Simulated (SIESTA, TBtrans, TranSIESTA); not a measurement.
# Green-function transport: 4 layers of graphene between Cu(111) leads, 3.2 Å off each face, part 2 of 5

How does 4 layers of graphene between Cu(111) leads, 3.2 Å off each face carry current as the voltage rises? The current runs along the third cell vector; the first and last atoms are layers of the leads.

SIESTA 5.4.2, TranSIESTA 5.4.2 and TBtrans 5.4.2; PBE, numerical atomic orbitals (SZP), PseudoDojo norm-conserving files converted to PSML; Green functions with half-infinite leads (the session's first sound run).

So far. Step 2 (Bulk run of the lead): SIESTA lists orbital radii in bohr. The longest on the lead's atoms, 6.29 bohr, is 3.33 Å, so two such orbitals overlap up to 6.66 Å; the nearest atoms of layers two apart are 8.54 Å apart. The projectors of the pseudopotentials let the Hamiltonian reach a little farther than the overlap. Step 3 (The junction at zero bias): The open region is not held to a fixed charge; it ends 0.0061 electron under neutrality, which is small.

In doubt: a PseudoDojo file used here is known to give poor structures and forces, which bears on pressures, cells, forces and phonons.

### 4. Transmission at zero bias

This step: PBE, numerical atomic orbitals (SZP), PseudoDojo norm-conserving files converted to PSML; open system by non-equilibrium Green functions (TBtrans 5.4.2).

T(E) comes from the Green function of the saved Hamiltonian with both leads attached, energy by energy.

TBT.fdf reads:

```
TS.Voltage 0 eV
%block TBT.k
  20 0 0 0.0
  0 20 0 0.0
  0 0 1 0.0
%endblock TBT.k
%block TBT.Contour.line
  from -1.02 eV to 1.02 eV
  delta 0.04 eV
  method mid-rule
%endblock TBT.Contour.line
TBT.T.Bulk true
TBT.DOS.Gf true
TBT.T.Eig 0
TBT.Elecs.Eta 0.0001 eV
%include DEV.fdf
```

On the command line:

```bash
$ OMP_NUM_THREADS=1 mpirun -n 4 tbtrans TBT.fdf > main.tbt0.out
```

The program printed:

```text
[set-up: chosen lines alone; mixer, timer, moment and ruler lines and repeats of a warning are left out throughout]
                           *  WELCOME TO TBtrans  *
reinit: Reading from file TBT.fdf
reinit: System Label: DEV
tbt: Number of transport k-points = 202
tbt: Electronic temperature (reference)             =  300.0000 K
tbt: No applied bias
tbt:           >> Electrodes <<
tbt: >> Left
tbt:   Chemical shift                               =    0.000000 eV
tbt:   Electronic temperature                       =  300.000000 K
tbt:   Electrode self-energy imaginary Eta          =  0.1000E-03 eV
tbt: >> Right
tbt:   Chemical shift                               =    0.000000 eV
tbt:   Electronic temperature                       =  300.000000 K
tbt:   Electrode self-energy imaginary Eta          =  0.1000E-03 eV
ts:              >> TBtrans contour <<
 Left principal cell is perfect!
 Right principal cell is perfect!
Region (16): [A]-device
  [ 4 -- 19 ]
  [ 1 -- 3 ]
  [ 4 -- 6 ]
  [ 20 -- 22 ]
  [ 17 -- 19 ]
Region (7): [TRI] device region
tbt: [memory] sum of electrode and sparse: 3.994 MB
tbt: Estimated file size of DEV.TBT.nc: 10.111 MB
[...]
Currents (ensure entire Fermi function window):
Left -> Right, V [V] / I [A]:  0.00000     V /  0.00000     A
Left -> Right, V [V] / P [W]:  0.00000     V /  0.00000     W
```

Run time: 22 s. Hardware: 4 MPI ranks of Intel Xeon Platinum 8252C at 3.80GHz (Skylake/Cascade Lake), shared host; peak memory 0.25 GiB.

This step gave:

| Property | Result |
| --- | --- |
| transmission at the Fermi level | 8.76e-7 |
| open channels of the lead | 0.8022 |
| conductance | 9.03e-7 G₀ |
| conductance per area | 1.22e9 S/m² |
| thermopower | -25.23 μV/K |

One spin. The transmission by energy, zero at the Fermi level:

energy (eV), log10 transmission and a bar from the least value:
```
   -1.000       -6.2 
   -0.920       -6.2 
   -0.880       -6.2 
   -0.800       -6.2 
   -0.720       -6.2 
   -0.640       -6.2 
   -0.600       -6.2 
   -0.520       -6.3 
   -0.440       -6.3 
   -0.360       -6.3 
   -0.320       -6.2 
   -0.240       -6.2 
   -0.160       -6.2 
   -0.120       -6.2 #
   -0.040       -6.1 #
    0.000       -6.1 #
    0.040       -6.0 ##
    0.120       -5.8 ###
    0.160       -5.7 ####
    0.240       -5.4 #####
    0.320       -5.1 ########
    0.360       -4.9 #########
    0.440       -4.3 ############
    0.520       -3.4 ##################
    0.600       -2.0 ###########################
    0.640       -2.5 ########################
    0.720       -1.6 ##############################
    0.800       -2.9 ######################
    0.880       -3.3 ###################
    0.920       -3.6 #################
    1.000       -1.8 #############################
```

At the mean Fermi level; k in fractions of b1, b2. Transmission by k, the first 40 of 202 rows:

```
   k1         k2  weight         t
-0.45   1.74e-17   0.005   8.48e-7
 -0.4   3.68e-18   0.005   1.73e-8
-0.35  -1.00e-17   0.005   1.76e-7
 -0.3   1.25e-17   0.005   4.45e-7
-0.25   1.56e-17   0.005   8.15e-7
 -0.2   1.84e-18   0.005   1.46e-6
-0.15   6.27e-18   0.005   2.59e-6
 -0.1   9.21e-19   0.005   2.72e-6
-0.05   4.61e-19   0.005  1.16e-12
    0          0  0.0025   8.25e-6
  0.5  -3.11e-17  0.0025   1.74e-5
-0.45       0.05   0.005   7.07e-6
 -0.4       0.05   0.005   1.73e-7
-0.35       0.05   0.005   5.93e-8
 -0.3       0.05   0.005   3.05e-7
-0.25       0.05   0.005   5.88e-7
 -0.2       0.05   0.005   1.04e-6
-0.15       0.05   0.005   1.83e-6
 -0.1       0.05   0.005   3.05e-6
-0.05       0.05   0.005   1.65e-7
    0       0.05   0.005  1.16e-12
 0.05       0.05   0.005  1.16e-12
  0.1       0.05   0.005   1.65e-7
 0.15       0.05   0.005   3.05e-6
  0.2       0.05   0.005   1.83e-6
 0.25       0.05   0.005   1.04e-6
  0.3       0.05   0.005   5.88e-7
 0.35       0.05   0.005   3.05e-7
  0.4       0.05   0.005   5.92e-8
 0.45       0.05   0.005   1.73e-7
  0.5       0.05   0.005   7.06e-6
-0.45        0.1   0.005  1.60e-12
 -0.4        0.1   0.005   3.16e-7
-0.35        0.1   0.005   1.04e-8
 -0.3        0.1   0.005   1.86e-7
-0.25        0.1   0.005   4.10e-7
 -0.2        0.1   0.005   6.95e-7
-0.15        0.1   0.005   1.18e-6
 -0.1        0.1   0.005   1.98e-6
-0.05        0.1   0.005   3.05e-6
```

Mulliken DOS an atom, one spin over height of the atomic layer and energy from the Fermi level.

log10 of the mean of each cell in states/eV. Values, 12 rows by 12 columns:
```
-0.9 -0.9 -0.8 -1.1 -0.8 -0.8 -1.2 -0.9 -0.9 -0.9 -1.0 -0.9
-0.8 -0.9 -0.9 -0.7 -1.5 -1.5 -0.7 -0.9 -0.9 -0.8 -0.8 -0.9
-0.8 -0.9 -0.8 -0.9 -0.9 -0.8 -0.8 -0.8 -0.9 -0.8 -0.8 -0.8
-1.0 -1.0 -0.9 -1.7 -3.2 -3.1 -1.8 -0.8 -1.0 -1.0 -0.9 -1.0
-1.0 -1.0 -0.8 -2.2 -3.7 -3.6 -2.3 -0.8 -1.0 -1.0 -0.9 -1.0
-1.0 -0.9 -0.8 -2.3 -3.6 -3.6 -2.4 -0.8 -0.9 -0.9 -0.9 -0.9
-0.8 -0.8 -0.8 -2.4 -2.5 -2.5 -2.5 -0.8 -0.8 -0.8 -0.9 -0.9
-0.7 -0.8 -0.8 -2.6 -4.1 -4.1 -2.6 -0.8 -0.8 -0.7 -0.7 -0.7
-0.9 -1.0 -0.9 -2.5 -3.7 -3.7 -2.6 -0.9 -1.0 -0.9 -0.9 -0.9
-1.0 -0.9 -0.9 -2.7 -4.2 -4.2 -2.7 -0.9 -0.9 -0.9 -0.9 -0.9
-0.9 -0.8 -0.8 -2.7 -3.9 -3.9 -2.7 -0.8 -0.8 -0.9 -0.9 -0.8
-0.6 -0.7 -0.8 -2.7 -4.1 -4.1 -2.8 -0.8 -0.7 -0.6 -0.7 -0.7
```
Columns: height of the atomic layer (Å) from 7.36 to 36.4 (not evenly spaced); rows upwards: energy from the Fermi level (eV) from -1 to 1.

One spin. Open channels of the lead against energy, zero at the Fermi level:

| energy (eV) | open channels of the lead |
| --- | --- |
| -1.000 | 0.647 |
| -0.920 | 0.677 |
| -0.800 | 0.682 |
| -0.720 | 0.682 |
| -0.600 | 0.712 |
| -0.520 | 0.712 |
| -0.440 | 0.727 |
| -0.320 | 0.757 |
| -0.240 | 0.802 |
| -0.160 | 0.802 |
| -0.040 | 0.802 |
| 0.000 | 0.802 |
| 0.040 | 0.802 |
| 0.160 | 0.802 |
| 0.240 | 0.787 |
| 0.320 | 0.787 |
| 0.440 | 0.787 |
| 0.520 | 0.817 |
| 0.600 | 0.827 |
| 0.720 | 0.847 |
| 0.800 | 0.847 |
| 0.920 | 0.847 |
| 1.000 | 0.832 |

One spin; device region. Table of density of states, device by energy, zero at the Fermi level; read off at these points:

energy (eV), density of states, device (states/eV) and a bar from the least value:
```
   -1.000       1.33 ###
   -0.920       1.98 ########
   -0.800       1.30 ###
   -0.720       1.10 ##
   -0.600       1.01 #
   -0.520       0.96 
   -0.440       0.99 #
   -0.320       1.17 ##
   -0.240       1.66 ######
   -0.160       1.39 ####
   -0.040       1.16 ##
    0.000       1.14 ##
    0.040       1.10 ##
    0.160       1.02 #
    0.240       0.97 #
    0.320       0.93 
    0.440       0.90 
    0.520       1.21 ##
    0.600       1.65 ######
    0.640       4.77 ##############################
    0.720       2.85 ###############
    0.800       1.60 #####
    0.920       1.31 ###
    1.000       3.98 ########################
```

The conductance is 9.0e-7 G0. The thermopower is negative, since T(E) rises through the Fermi level. By hand: With G0 = 2e²/h = 77.48 µS, G = 9.0e-7 × 77.48 µS = 7.0e-5 µS, a resistance of 14.3 GΩ a cell. Mott's formula S = −(π²k²T/3e) d ln T/dE has the factor 7.33 µV/K × eV at 300 K; T(−0.05 eV) = 7.66e-7 and T(+0.05 eV) = 1.04e-6 give a slope of 3.06 per eV and S ≈ -22.4 µV/K, against -25.2 from the full integral. Per area that is a resistance of 820 Ω µm². The largest transmission lies at k = (0.50, 0.50), 1.7e-5.

(Continued in part 3 of 5.)

[Logs are printed without paths, hosts, clocks, repeated set-up lines and the standing remarks that a program may print on its own settings, such as how far it seeks lower states.]

[Hosts, paths, dates, database ids (printed as entryN), source tags and the programs' standing remarks are cut or masked in the printed files.]

[The hand estimate by Mott's formula is printed only where it lies within 25 % of the full integral.]
